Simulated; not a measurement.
## From PBEsol to G0W0: MgI2/MgI2 (1T multilayer)

How far does one-shot GW move the PBEsol gap of MgI2/MgI2 (1T multilayer)?

Main program and level: unnamed code; PBEsol, then G0W0 on it, plane waves, PAW.

### 1. The starting structure

The cell holds 6 atoms: 2 Mg and 4 I. Its edges and angles: a = 4.210 Å, b = 4.210 Å, c = 47.000 Å, α = 90.0°, β = 90.0°, γ = 120.0°. It derives from I2Mg1. Regions: layer 1 (MgI2), 3 atoms (1 Mg and 2 I); layer 2 (MgI2), 3 atoms (1 Mg and 2 I). Vacuum lies along c.

The start is a generated structure, not a measured one. At the settings of the band run the largest force is still 0.07 eV/Å. Spin-orbit coupling is left out unless a step names it. The default PAW set here is soft_2. Its files were made with PBE. The Coulomb interaction is cut off across the vacuum.

### 2. Relaxation

The structure is relaxed first.

This step: DFT, PBEsol-D3(BJ), plane waves, PAW.

input.yaml reads:

```yaml
crystal:
  lattice:
    - [4.21, 0.0, 0.0]
    - [-2.105, 3.6459669499, 0.0]
    - [0.0, 0.0, 47.0]
  atoms:
    - { symbol: Mg, position: [0.0, 0.0, 0.4304255319] }
    - { symbol: I, position: [0.3333333333, 0.6666666667, 0.4659574468] }
    - { symbol: I, position: [0.6666666667, 0.3333333333, 0.3948936171] }
    - { symbol: Mg, position: [0.0, 0.0, 0.5695744681] }
    - { symbol: I, position: [0.3333333333, 0.6666666667, 0.6051063829] }
    - { symbol: I, position: [0.6666666667, 0.3333333333, 0.5340425532] }
  periodic: [true, true, false]
kpoints:
  mp_grid: { grid: [6, 6, 1] }
hamiltonian:
  xc: pbesol
  dispersion: d3bj
scf:
  occupations: { method: fermi_dirac, width: 0.02 }
relax:
  f_tol: 0.01
  max_steps: 100
  cell: {}
```

Run with:

```bash
> dft run input.yaml --threads 8 --pin off --max-ram 17510MiB --backend cpu --events-out ev --progress --plain --runs-dir out
```

Numbers of over 12 decimals in the logs are rounded to 6 here.

The program printed:

```text
Engine: dft, aarch64-unknown-linux-gnu
Pseudopotentials: kind: paw
Pseudopotential: Mg, paw, valence charge 10, recommended cutoff 420 eV (normal), Mg.paw
Pseudopotential: I, paw, valence charge 17, recommended cutoff 420 eV (normal), I.paw
Functional definition: PBEsol
  exchange = pbesol_x
  correlation = pbesol_c
Crystal: 6 atoms, lattice volume = 721.427 Å³
Basis set: ecut = 420 eV, 13939 PW (Γ), exchange–correlation on 60×60×640 points (8 copies of the dense FFT grid, shifted against one another)
Bands: 53, of which v1, the nominal top of the filled ones, is band 44 counted from 1 (43 counted from 0)
Symmetry: 12 space group operations
Space group: P-3m1 (ITA 164), of the structure as read, at distance tolerance 9.0e-5 Å
k-points: 7 of 36
Non-local potential: Mg, projectors of the file, l = 0: 3, l = 1: 2, l = 2: 1
Non-local potential: I, projectors of the file, l = 0: 2, l = 1: 2, l = 2: 2, l = 3: 2
PAW form: soft (Blöchl's): semilocal exchange-correlation on the pseudo side does not see the compensation charge
PAW frozen core: Mg, regenerated for the run's functional, and the local potential with it (the file was generated under x = pbe(κ = 0.804, μ = 0.219515), c = pbe(β = 0.066725))
PAW frozen core: I, regenerated for the run's functional, and the local potential with it (the file was generated under x = pbe(κ = 0.804, μ = 0.219515), c = pbe(β = 0.066725))
PAW one-centre angular grid: Mg, 110 points (default); XC on 64 Gauss nodes
PAW one-centre angular grid: I, 590 points (default); XC on 64 Gauss nodes
Initial density: superposition of atomic densities (neutral atoms: chi_scale 0, normalization atom), corrected by the library's trained network
Initial wavefunctions: pseudopotential atomic-orbital guess
Functional: x = pbesol(κ = 0.804, μ = 0.123457), c = pbesol(β = 0.046)
SCF iter   1: F=—  HF=-33560.995856 eV  |F-HF|=—  |Δ(HF+E_count)|=         —  Δρ=1.18e-3  dr2=1.75e-2  ethr=1.77e-3  ⟨swp⟩=22.1  Hψ=2566  notcnv=0  defer=3
preconditioner: auto → Resta (q_TF=auto, 1.921 Å⁻¹)  ε∞=1.6  [insulator: Δε(μ)=3.557 eV  Ē_g=9.827 eV  σ=0.020 eV  W_gap=1.00  n_scr=106 (ndim 8)  ℏωp=7.8 eV  f_vac=0.710  D(μ)=0.00/eV (n_scr^D=0)  ε∞_Penn≈1.6  vacuum switching on, ρ_ref=7.0e-3 e/Å³]
SCF iter   2: F=—  HF=-33560.989760 eV  |F-HF|=—  |Δ(HF+E_count)|=   6.10e-3  Δρ=5.82e-4  dr2=4.32e-3  ethr=1.99e-5  ⟨swp⟩=5.6  Hψ=1080  notcnv=0  defer=28
SCF iter   3: F=—  HF=-33560.989600 eV  |F-HF|=—  |Δ(HF+E_count)|=   1.60e-4  Δρ=2.91e-4  dr2=1.00e-3  ethr=4.91e-6  ⟨swp⟩=3.7  Hψ=603  notcnv=0  defer=28
SCF iter   4: F=—  HF=-33560.989747 eV  |F-HF|=—  |Δ(HF+E_count)|=   1.47e-4  Δρ=1.34e-4  dr2=1.39e-4  ethr=1.14e-6  ⟨swp⟩=2.9  Hψ=467  notcnv=0  defer=28
SCF iter   5: F=—  HF=-33560.989812 eV  |F-HF|=—  |Δ(HF+E_count)|=   6.46e-5  Δρ=3.58e-5  dr2=1.37e-5  ethr=1.58e-7  ⟨swp⟩=3.0  Hψ=521  notcnv=0  defer=28
SCF iter   6: F=—  HF=-33560.989656 eV  |F-HF|=—  |Δ(HF+E_count)|=   1.55e-4  Δρ=7.41e-6  dr2=3.21e-7  ethr=1.56e-8  ⟨swp⟩=3.1  Hψ=566  notcnv=0  defer=28
SCF iter   7: F=-33560.989658 eV  HF=-33560.989658 eV  |F-HF|=2.74e-7  |Δ(HF+E_count)|=   1.39e-6  Δρ=2.06e-6  dr2=2.70e-8  ethr=1.14e-10  ⟨swp⟩=6.7  Hψ=1472  notcnv=0
SCF 1 converged in 7 iterations: F = -33560.989658 eV  dr2 = 2.70e-8
  greatest PAW one-centre occupation: 1.000 electrons in one spin orbital (limit 2), on the Mg atom at site 3 (counted from 0), in its partial waves of l = 0
relax step   1: F+E_penalty+E_count = -33560.98965806 eV  Δ(F+E_penalty+E_count) = +0.000e0 eV  max|allowed force component| = 2.294e-1 eV/Å  Δτ_max = 0.0000 Å  P = -3.138 N/m  Ω = 721.427 Å³  fix = [c, alpha, beta]  reactions: c -0.000 N/m  (7 SCF iters, dr2 threshold 1.00e-7 eV, accepted)
[...]
relax step   2: F+E_penalty+E_count = -33561.07487446 eV  Δ(F+E_penalty+E_count) = -8.522e-2 eV  max|allowed force component| = 7.198e-2 eV/Å  Δτ_max = 0.0375 Å  P = -1.103 N/m  Ω = 695.341 Å³  energy of the carried Pulay correction = +8.396e-4 eV  fix = [c, alpha, beta]  reactions: c -0.000 N/m  (6 SCF iters, dr2 threshold 6.00e-7 eV, accepted)
[...]
relax step   3: F+E_penalty+E_count = -33561.06901669 eV  Δ(F+E_penalty+E_count) = +5.858e-3 eV  max|allowed force component| = 2.159e-1 eV/Å  Δτ_max = 0.1340 Å  P = +0.759 N/m  Ω = 661.758 Å³  energy of the carried Pulay correction = +1.967e-3 eV  fix = [c, alpha, beta]  (7 SCF iters, dr2 threshold 6.00e-7 eV, rejected (line search))
[...]
relax step   4: F+E_penalty+E_count = -33561.09552159 eV  Δ(F+E_penalty+E_count) = -2.065e-2 eV  max|allowed force component| = 3.835e-2 eV/Å  Δτ_max = 0.0649 Å  P = -0.092 N/m  Ω = 675.172 Å³  energy of the carried Pulay correction = +1.510e-3 eV  fix = [c, alpha, beta]  reactions: c -0.000 N/m  (10 SCF iters, accepted)
[...]
relax step   5: F+E_penalty+E_count = -33561.09620158 eV  Δ(F+E_penalty+E_count) = -6.800e-4 eV  max|allowed force component| = 5.390e-3 eV/Å  Δτ_max = 0.0165 Å  P = -0.014 N/m  Ω = 673.146 Å³  energy of the carried Pulay correction = +1.579e-3 eV  fix = [c, alpha, beta]  reactions: c -0.000 N/m  (5 SCF iters, dr2 threshold 9.19e-8 eV, accepted)
[...]
relax step   6: F+E_penalty+E_count = -33561.09453935 eV  Δ(F+E_penalty+E_count) = +1.662e-3 eV  max|allowed force component| = 5.472e-3 eV/Å  Δτ_max = 0.0000 Å  P = -0.013 N/m  Ω = 673.146 Å³  fix = [c, alpha, beta]  reactions: c -0.000 N/m  stress off target by 1.33e-2 N/m on what of the cell is left free  SCF on the basis re-selected at this cell (its energy is not comparable with the rows above)  (7 SCF iters)
basis re-selected at this cell: Δ(F+E_penalty+E_count) = +1.662e-3 eV, ΔP = +0.000 N/m vs the last step (what re-selecting the basis moved, of the pressure what is left beyond the Pulay correction that the steps carried, after the strain that the cell walked since its last selection, with what the two solves' SCF thresholds leave and, on support functions, any second-order correction that the steps lacked; it is no m [...]
SCF converged after 7 iterations
Free energy (F): -33561.094539 eV
Harris-Foulkes:  -33561.094539 eV  (|F-HF|=1.89e-10)
Internal energy: -33561.094539 eV  (E = F + TS)
E sigma→0 (E₀):  -33561.094539 eV
Fermi energy:    -4.484556 eV
--- Per-component energies (eV) ---
  E_band       = -3229.098321
  E_kinetic    = 911.303227
  E_local      = -380215.438923  (includes V_loc(G=0)·N_el)
  E_nonlocal   = -161.973170
  E_hartree    = 189276.220831
  E_xc         = -566.949582
  E_vxc        = -589.371023  (∫ρ·V_xc dr)
  E_paw        = -19511.132347  (= ΣΔE_a)
  E_vpaw       = -1726.060285  (= ΣTr[D̂ρ^β])
  E_aug_tail   = 0.000029  (compensation charges beyond the density's cutoff)
  E_ewald      = 176706.617227
  E_disp       = -1.508125  (pairwise vdW)
  E_core_change = 1.766293  (= ΣΔE_core)
  E_smearing   = -0.000000  (= −TS)
  E_closure    = 0.000000  (closes the sum)
  Σ components = -33561.094539   (vs F -33561.094539, Δ=0.00e0)
--- Forces (eV/Å), atoms counted from 1 ---
  atom   1  Mg    -0.00000000     0.00000000     0.00547226
  atom   2  I     -0.00000000     0.00000000    -0.00437336
  atom   3  I      0.00000000    -0.00000000     0.00069879
  atom   4  Mg     0.00000000    -0.00000000    -0.00547226
  atom   5  I      0.00000000     0.00000000    -0.00069879
  atom   6  I     -0.00000000    -0.00000000     0.00437336
  max |Σ_I F_I| component: 1.73e-18 eV/Å
--- 2D stress c σ (N/m, compression-positive) ---
       -0.013347       0.000000      -0.000000
        0.000000      -0.013347      -0.000000
       -0.000000      -0.000000      -0.000000
  P = ½ c Tr σ = -0.0133 N/m
--- Relaxed structure (5 steps of the walk, 4 accepted, 1 SCFs on fresh bases) ---
  F+E_penalty+E_count = -33561.09453935 eV   max|allowed force component| = 5.472e-3 eV/Å   (the final SCF, on the basis selected at the relaxed cell)
  cell:  # Å, volume = 673.1464 Å³
    - [4.066685, 0.0, 0]
    - [-2.033342, 3.521852, 0]
    - [0, 0, 47.0]
  atoms:
    - { symbol: Mg, position: [-9.616572551382065e-19, 0, 0.429754] }
    - { symbol: I, position: [0.333333, 0.666667, 0.465379] }
    - { symbol: I, position: [0.666667, 0.333333, 0.394052] }
    - { symbol: Mg, position: [9.616572551382061e-19, 0, 0.570246] }
    - { symbol: I, position: [0.333333, 0.666667, 0.605948] }
    - { symbol: I, position: [0.666667, 0.333333, 0.534621] }
```

Wall time 12 s (8 threads of Arm Neoverse V1, shared host); peak memory 1.5 GiB.

Relaxation path:

```csv
step,energy less that of the first step (eV),largest force component (eV/Å),volume (Å³)
1,0.0000,0.2294,721.43
2,-0.0852,0.0720,695.34
3,-0.0794,0.2159,661.76
4,-0.1059,0.0384,675.17
5,-0.1065,0.0054,673.15
6*,-0.1049,0.0055,673.15
```

Relaxation steps marked * repeat the geometry before them on a plane-wave basis chosen anew for their cell, so energy and pressure can jump there. Relaxation step 3 was tried and not accepted.

Forces are held to the 12 operations that the run works with; a distortion that breaks them can't arise in this run.

```csv
cell as run,before,after,change
a (Å),4.210,4.067,-3.4 %
b (Å),4.210,4.067,-3.4 %
```

The atoms that moved most (Å, along periodic axes as changes of fractional coordinates times the final cell, across vacuum about the mean position):

```csv
atom,dx,dy,dz,length
I3,0.000,0.000,-0.040,0.040
I5,0.000,0.000,0.040,0.040
Mg1,0.000,0.000,-0.032,0.032
Mg4,0.000,0.000,0.032,0.032
I6,0.000,0.000,0.027,0.027
I2,0.000,0.000,-0.027,0.027
```

The relaxed structure:

```xyz
6
Lattice="4.0667 0.0000 0.0000 -2.0333 3.5219 0.0000 0.0000 0.0000 47.0000" Properties=species:S:1:pos:R:3
Mg    0.0000    0.0000   20.1984
I     0.0000    2.3479   21.8728
I     2.0333    1.1740   18.5205
Mg    0.0000    0.0000   26.8016
I     0.0000    2.3479   28.4795
I     2.0333    1.1740   25.1272
```

### 3. The PBEsol band structure

Levels along a band path and on the mesh show where this functional puts the band edges.

This step: DFT, PBEsol, plane waves, PAW.

The cell differs from the one that the last finished run ended in (c 47.000 → 43.100 Å).

input.yaml reads:

```yaml
crystal:
  lattice:
    - [4.0666847973, 0.0, 0.0]
    - [-2.0333423986, 3.5218523436, 0.0]
    - [0.0, 0.0, 43.1]
  atoms:
    - { symbol: Mg, position: [0.0, 0.0, 0.4233971977] }
    - { symbol: I, position: [0.3333333333, 0.6666666667, 0.4622465358] }
    - { symbol: I, position: [0.6666666667, 0.3333333333, 0.384465235] }
    - { symbol: Mg, position: [0.0, 0.0, 0.5766028023] }
    - { symbol: I, position: [0.3333333333, 0.6666666667, 0.615534765] }
    - { symbol: I, position: [0.6666666667, 0.3333333333, 0.5377534642] }
  periodic: [true, true, false]
kpoints:
  mp_grid: { grid: [6, 6, 1] }
  band_path:
    path:
      - [0, 0, 0]
      - [0.5, 0, 0]
      - [0.3333333333333, 0.3333333333333, 0]
      - [0, 0, 0]
    npoints: 10
hamiltonian:
  xc: pbesol
scf:
  occupations: { method: fermi_dirac, width: 0.02 }
  n_extra_bands: 6
output:
  eigenvalues: true
  forces: true
  stress: true
  write_density: true
  write_potential: true
  elf: true
  volumetric_format: npy
```

The program printed:

```text
[...]
Crystal: 6 atoms, lattice volume = 617.290 Å³
Basis set: ecut = 420 eV, 12025 PW (Γ), exchange–correlation on 60×60×600 points (8 copies of the dense FFT grid, shifted against one another)
Bands: 50, of which v1, the nominal top of the filled ones, is band 44 counted from 1 (43 counted from 0)
Symmetry: 12 space group operations
[...]
k-points: 7 of 36
[...]
SCF iter   1: F=—  HF=-33559.593101 eV  |F-HF|=—  |Δ(HF+E_count)|=         —  Δρ=1.30e-3  dr2=1.68e-2  ethr=1.77e-3  ⟨swp⟩=24.0  Hψ=2450  notcnv=0
[...]
SCF iter   7: F=-33559.586401 eV  HF=-33559.586401 eV  |F-HF|=7.04e-8  |Δ(HF+E_count)|=   1.99e-6  Δρ=1.69e-6  dr2=2.10e-8  ethr=1.14e-10  ⟨swp⟩=28.0  Hψ=3250  notcnv=0
SCF 1 converged in 7 iterations: F = -33559.586401 eV  dr2 = 2.10e-8
[...]
NSCF: frozen V_eff on 31 k-points
SCF converged after 7 iterations
Free energy (F): -33559.586401 eV
[...]
Internal energy: -33559.586401 eV  (E = F + TS)
E sigma→0 (E₀):  -33559.586401 eV
Fermi energy:    -4.484446 eV
[...]
--- Forces (eV/Å), atoms counted from 1 ---
  atom   1  Mg    -0.00000000    -0.00000000    -0.03256157
  atom   2  I      0.00000000     0.00000000    -0.03328720
  atom   3  I     -0.00000000    -0.00000000    -0.06878225
  atom   4  Mg     0.00000000     0.00000000     0.03256157
  atom   5  I      0.00000000     0.00000000     0.06878225
  atom   6  I     -0.00000000    -0.00000000     0.03328720
  max |Σ_I F_I| component: 1.39e-17 eV/Å
--- 2D stress c σ (N/m, compression-positive) ---
        1.664819      -0.000000       0.000000
        0.000000       1.664819       0.000000
        0.000000       0.000000       0.000000
  P = ½ c Tr σ = 1.6648 N/m
--- Band table (eV; the first three rows and the last of 7) ---
  k-point 0: bands = [... 40 lower, -6.3195, -6.3195, -6.2456, -6.2456, -2.2677, -1.7167 (-1.7167°), -1.4472 (-1.4472°), -1.3820, ... 2 higher]
  k-point 1: bands = [... 40 lower, -6.8414, -6.5221, -6.4565, -6.3322, -1.5140 (-1.5140°), -1.3584 (-1.3584°), -0.8389 (-0.8389°), -0.6645 (-0.6647°), ... 2 higher]
  k-point 2: bands = [... 40 lower, -7.1038, -6.8092, -6.7682, -6.5950, -2.3376, -2.1034, -1.1596, -0.7614, ... 2 higher]
  k-point 6: bands = [... 40 lower, -7.4739, -7.4739, -6.9779, -6.9779, -2.2449, -1.5822, -0.3669, -0.3669, ... 2 higher]
  ° read free of the cell's end (the report's vacuum.weakly_bound_levels)
```

The job ended after 6 s (8 threads; peak memory 1.7 GiB; 45 s of CPU time).

The column dr2 measures how far the density is from self-consistency, as an energy; F and HF (Harris–Foulkes) agree once it is small.

This step gave:

```
filled bands                    : 44
gap                             : 3.530 eV
valence top at                  : Γ
conduction bottom at            : M
least direct gap                : 3.978 eV
cell height                     : 43.1 Å
thickness between outer atoms   : 9.959 Å
ionisation potential (top face) : 6.246 eV
electron affinity (top face)    : 2.716 eV
```

Over mesh and path the gap is 3.530 eV, from k = Γ to k = (0.500, 0.000, 0.000). The least direct gap found is 3.978 eV, at k = Γ.

Electronic bands along the path, in eV, zero at the top of the highest nominally filled band:

```csv
point,band 41,band 42,band 43,band 44,band 45,band 46,band 47,band 48
Γ,-0.07,-0.07,0.00,0.00,3.98,4.53,4.80,4.86
halfway,-0.84,-0.38,-0.37,-0.21,4.36,4.64,5.36,5.54
M,-0.95,-0.86,-0.67,-0.48,3.53,3.60,4.93,5.14
halfway,-1.13,-1.07,-0.78,-0.68,4.05,4.21,5.70,5.93
K,-1.23,-1.23,-0.73,-0.73,4.00,4.66,5.88,5.88
halfway,-0.88,-0.71,-0.62,-0.35,4.79,4.86,5.87,5.87
Γ,-0.07,-0.07,0.00,0.00,3.98,4.53,4.80,4.86
```

ELF in the ca plane at fractional y = 0.000, with atoms of Mg within 0.2 Å of it. It is the smooth field of the valence electrons, not physical close to the nuclei.

Ten even steps from '0' (0.00) to '9' (0.75), each cell a mean:
```
00000000000000000000111445301100000000110444
00000000000000000123331132023321000012331133
00000000000000012467775101377764100256775200
00000000000000135899998412699997301589998522
00000000000000257999998423699998401699998522
00000000000001258999998412699999501699998522
00000000000000147899998423699998401599998522
00000000000000024678986311589886200378887311
00000000000000001235552011145542100134553111
00000000000000000001210354112110000001220255
00000000000000000000101534301000000000001433
```
Columns run along c (16.0 Å, from fractional 0.22 to 0.59 of the cell), rows up along a (4.1 Å). Atoms in or near the plane, at fractional coordinates: Mg at (0.42, 0.00), Mg at (0.58, 0.00).

Valence density in the ca plane at fractional y = 0.000, with atoms of Mg within 0.2 Å of it. It is the smooth field of the valence electrons, not physical close to the nuclei.

Ten steps, logarithmic in the rise over the least value, from '0' (0 e/Å³) to '9' (24 e/Å³), each cell a mean:
```
00000000000000000000001688300000000000001588
00000000000000000000000243100000000000000133
00000000000000000000110000011100000000110000
00000000000000000011111000011110000011111000
00000000000000000011111000111111000011111000
00000000000000000011211000111211000011211000
00000000000000000011111000111111000011111000
00000000000000000001111000011110000001111000
00000000000000000000000111000000000000000111
00000000000000000000001476200000000000000366
00000000000000000000001799400000000000001699
```
Columns run along c (16.0 Å, from fractional 0.22 to 0.59 of the cell), rows up along a (4.1 Å). Atoms in or near the plane, at fractional coordinates: Mg at (0.42, 0.00), Mg at (0.58, 0.00).

[end of part 1 of 2]

[Paths, hosts, dates, memory and timing lines, banners, echoed tables and standing remarks are left out of the program output.]

[Logs are printed without paths, hosts, clocks, repeated set-up lines and the standing remarks that a program may print on its own settings, such as how far it seeks lower states.]

[Runs of the session that timed out or met a known fault of the program may be left out.]

[Cells called generated may have been cut or substituted from an entry of the Crystallography Open Database or the Materials Project.]

[Hosts, paths, dates, database ids (printed as entryN), source tags and the programs' standing remarks are cut or masked in the printed files.]
